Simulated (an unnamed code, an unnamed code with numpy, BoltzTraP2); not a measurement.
# Strain and the band edges of Ca3CO (invented, antiperovskite type), part 2 of 2

Aim: how do the band edges of Ca3CO (invented, antiperovskite type) move and split under small strains? The cell was relaxed beforehand at this level; its volume lies 14.1 % under that of the starting entry.

unnamed code; DFT PBEsol, scalar-relativistic, plane waves, PAW.

So far. Step 7 (Strained cell: along z, -0.5 %): The run ends at a pressure of 0.35 GPa.

## 8. Strained cell: shear along [111], +0.5 %

A shear along [111] gives the trigonal potential and C44.

The cell differs from the one that the last finished run ended in (c 4.449 → 4.471 Å, α 90.0 → 89.4°, β 90.0 → 89.4°, γ 90.0 → 89.4°).

input.yaml

```yaml
crystal:
  lattice:
    - [4.4709058279, 0.0223545291, 0.0223545291]
    - [0.0223545291, 4.4709058279, 0.0223545291]
    - [0.0223545291, 0.0223545291, 4.4709058279]
  atoms:
    - { symbol: C, position: [0.0, 0.0, 0.0] }
    - { symbol: O, position: [0.5, 0.5, 0.5] }
    - { symbol: Ca, position: [0.5, 0.5, 0.0] }
    - { symbol: Ca, position: [0.5, 0.0, 0.5] }
    - { symbol: Ca, position: [0.0, 0.5, 0.5] }
kpoints:
  mp_grid: { grid: [6, 6, 6] }
hamiltonian:
  xc: pbesol
scf:
  occupations: { method: gaussian, width: 0.01 }
  n_extra_bands: 9
output:
  forces: true
  stress: true
  eigenvalues: true
  eigenstates: { kpoints: [[0.0, 0.0, 0.0], [0.0, 0.0, 0.0]] }
  write_potential: true
  volumetric_format: npy
```

On the command line:

```sh
dft run input.yaml --threads 4 --pin off --max-ram 9216MiB --backend cpu --events-out ev --progress --plain --runs-dir out
```

Numbers of over 12 decimals in the logs are rounded to 6 here.

Log:

```text
[...]
Crystal: 5 atoms, lattice volume = 89.362 Å³
Basis set: ecut = 420 eV, 1755 PW (Γ), exchange–correlation on 60×60×60 points (8 copies of the dense FFT grid, shifted against one another)
Bands: 29, of which v1, the nominal top of the filled ones, is band 20 counted from 1 (19 counted from 0)
Symmetry: 12 space group operations
[...]
k-points: 32 of 216
[...]
k-point 0: bands = [... 16 lower, 4.4010, 9.0466, 9.0552, 9.0552, 9.3430, 9.3430, 9.4724, 9.5906, ... 5 higher]
  k-point 1: bands = [... 16 lower, 4.3502, 7.8183, 8.6847, 8.7007, 9.5911, 9.6339, 9.7106, 10.1500, ... 5 higher]
  k-point 2: bands = [... 16 lower, 4.2546, 6.7827, 8.3555, 8.3759, 9.8557, 10.2244, 10.3584, 11.1748, ... 5 higher]
  k-point 31: bands = [... 16 lower, 2.5700, 7.9677, 8.0173, 8.0173, 10.5326, 10.6640, 10.6640, 11.5107, ... 5 higher]
[key lines of the parts left out:]
SCF converged after 8 iterations
Free energy (F): -6189.685855 eV
Fermi energy:    9.199118 eV
P = ⅓ Tr σ = -0.0093 GPa (-0.093 kbar)
```

Run time: 1.6 s. Hardware: 4 threads of Arm Neoverse V2, shared host; peak memory 0.39 GiB; 5.7 s of CPU time.

From the run's Fermi level; bands 1 to 20 are filled. Levels at the listed points:

```csv
k1,k2,k3,band 18 (eV),band 19 (eV),band 20 (eV),band 21 (eV),band 22 (eV),band 23 (eV)
0,0,0,-0.1525,-0.1439,-0.1439,0.1439,0.1439,0.2733
0,0,0,-0.1525,-0.1439,-0.1439,0.1439,0.1439,0.2733
```

The run ends at a pressure of -0.01 GPa.

## 9. Strained cell: shear along [111], -0.5 %

The same strain reversed: the difference of the two runs gives the linear term.

The cell differs from the one that the last finished run ended in (α 89.4 → 90.6°, β 89.4 → 90.6°, γ 89.4 → 90.6°).

input.yaml, as its differences from that of step 8:

```diff
@@ -2,5 +2,5 @@
   lattice:
-    - [4.4709058279, 0.0223545291, 0.0223545291]
-    - [0.0223545291, 4.4709058279, 0.0223545291]
-    - [0.0223545291, 0.0223545291, 4.4709058279]
+    - [4.4709058279, -0.0223545291, -0.0223545291]
+    - [-0.0223545291, 4.4709058279, -0.0223545291]
+    - [-0.0223545291, -0.0223545291, 4.4709058279]
   atoms:
```

Log:

```text
[...]
Crystal: 5 atoms, lattice volume = 89.362 Å³
Basis set: ecut = 420 eV, 1767 PW (Γ), exchange–correlation on 60×60×60 points (8 copies of the dense FFT grid, shifted against one another)
Bands: 29, of which v1, the nominal top of the filled ones, is band 20 counted from 1 (19 counted from 0)
Symmetry: 12 space group operations
[...]
k-points: 32 of 216
[...]
k-point 0: bands = [... 16 lower, 4.4028, 9.0489, 9.0489, 9.0591, 9.3426, 9.3426, 9.5256, 9.5408, ... 5 higher]
  k-point 1: bands = [... 16 lower, 4.3507, 7.8183, 8.6843, 8.7011, 9.5910, 9.6365, 9.7080, 10.1468, ... 5 higher]
  k-point 2: bands = [... 16 lower, 4.2550, 6.7827, 8.3552, 8.3762, 9.8558, 10.2243, 10.3583, 11.1725, ... 5 higher]
  k-point 31: bands = [... 16 lower, 2.5857, 7.9841, 7.9841, 8.0342, 10.5811, 10.5811, 10.6972, 11.5125, ... 5 higher]
[key lines of the parts left out:]
SCF converged after 7 iterations
Free energy (F): -6189.685758 eV
Fermi energy:    9.200745 eV
P = ⅓ Tr σ = -0.0087 GPa (-0.087 kbar)
```

It took 1.6 s on 4 threads; peak memory 0.39 GiB.

From the run's Fermi level; bands 1 to 20 are filled. Levels at the listed points:

```csv
k1,k2,k3,band 18 (eV),band 19 (eV),band 20 (eV),band 21 (eV),band 22 (eV),band 23 (eV)
0,0,0,-0.1518,-0.1518,-0.1416,0.1419,0.1419,0.3249
0,0,0,-0.1518,-0.1518,-0.1416,0.1419,0.1419,0.3249
```

The run ends at a pressure of -0.01 GPa.

## 10. Deformation potentials

Levels of different cells share no zero. Differences between bands need none; single edges are taken against the potential at the nuclei and a deep semicore band.

This step: DFT PBEsol, scalar-relativistic, plane waves, PAW (unnamed code with numpy post-processing).

This step gave:

```
bulk modulus                            : 70.5 GPa
conduction volume potential             : 2.676 eV, from the deepest semicore band
valence volume potential                : 2.09 eV, from the deepest semicore band
C11                                     : 177 GPa
C12                                     : 17.3 GPa
C44                                     : 42.5 GPa
shear deformation potential b           : -1.787 eV (Bir-Pikus, valence band at Γ)
shear deformation potential d           : -0.362 eV (Bir-Pikus, valence band at Γ)
effective acoustic potentials           : 2.68, 3.57 eV, electrons and holes, as the scattering model takes them: the volume part, with a shear part where a uniaxial potential or b and d were obtained; below cubic symmetry the r.m.s. over the strain directions that were run, each counted once
volume deformation potential of the gap : 0.586 eV, dE_gap/dlnV
pressure coefficient of the gap         : -8.3 meV/GPa
```

Central differences at +-0.005; hydro per unit volume strain; trig: xy = yz = xz; mean over a degenerate set; potential at the nuclei: smooth potential under a Gaussian of 0.2 Å, mean over atoms; neither reference gives absolute potentials. Deformation, by row:

| strain | band | point | kx (Å⁻¹) | ky (Å⁻¹) | kz (Å⁻¹) | dE/d(strain), from the electrostatic potential at the nuclei (eV) | the same from the deepest semicore band (eV) | lowest branch less the mean (eV) | highest branch less the mean (eV) |
| --- | --- | --- | --- | --- | --- | --- | --- | --- | --- |
| hydro | conduction | Γ | 0 | 0 | 0 | 2.773 | 2.676 | 0 | 0 |
| hydro | valence | Γ | 0 | 0 | 0 | 2.188 | 2.09 | 0 | 0 |
| zz | conduction | Γ | 0 | 0 | 0 | 2.765 | 2.664 | -3.08 | 3.08 |
| zz | valence | Γ | 0 | 0 | 0 | 2.197 | 2.096 | -3.575 | 1.787 |
| trig | conduction | Γ | 0 | 0 | 0 | 0.051 | 0.049 | 0 | 0 |
| trig | valence | Γ | 0 | 0 | 0 | 0.018 | 0.016 | -1.253 | 0.627 |

One per cent more volume, by uniform scaling, moves the gap of 0.30 eV by +6 meV.

## 11. Results

* bulk modulus: 70.5 GPa
* conduction volume potential: 2.676 eV, from the deepest semicore band
* valence volume potential: 2.09 eV, from the deepest semicore band
* C11: 177 GPa
* C12: 17.3 GPa
* C44: 42.5 GPa
* shear deformation potential b: -1.787 eV (Bir-Pikus, valence band at Γ)
* shear deformation potential d: -0.362 eV (Bir-Pikus, valence band at Γ)
* effective acoustic potentials: 2.68, 3.57 eV, electrons and holes, as the scattering model takes them: the volume part, with a shear part where a uniaxial potential or b and d were obtained; below cubic symmetry the r.m.s. over the strain directions that were run, each counted once
* volume deformation potential of the gap: 0.586 eV, dE_gap/dlnV
* pressure coefficient of the gap: -8.3 meV/GPa

**Reading.** The gap changes by 0.59 eV per unit of uniform volume strain, and by -8 meV per GPa of hydrostatic pressure. Uniform shrinking of the cell narrows the gap. Differences between bands need no reference. Shifts of a single edge depend on the reference, and neither one used here is absolute. The structure was built on a prototype and is not known to exist; its stability against other structures was not tested. A zone-centre mode is imaginary: this structure is unstable and would distort. Without spin–orbit coupling the valence top is threefold; the coupling would split off one band and change the heavy-hole masses.

[Launcher and loader lines and one remark on files are left out of these logs.]

[Logs are printed without paths, hosts, clocks, repeated set-up lines and the standing remarks that a program may print on its own settings, such as how far it seeks lower states.]

[Hosts, paths, dates, database ids (printed as entryN), source tags and the programs' standing remarks are cut or masked in the printed files.]
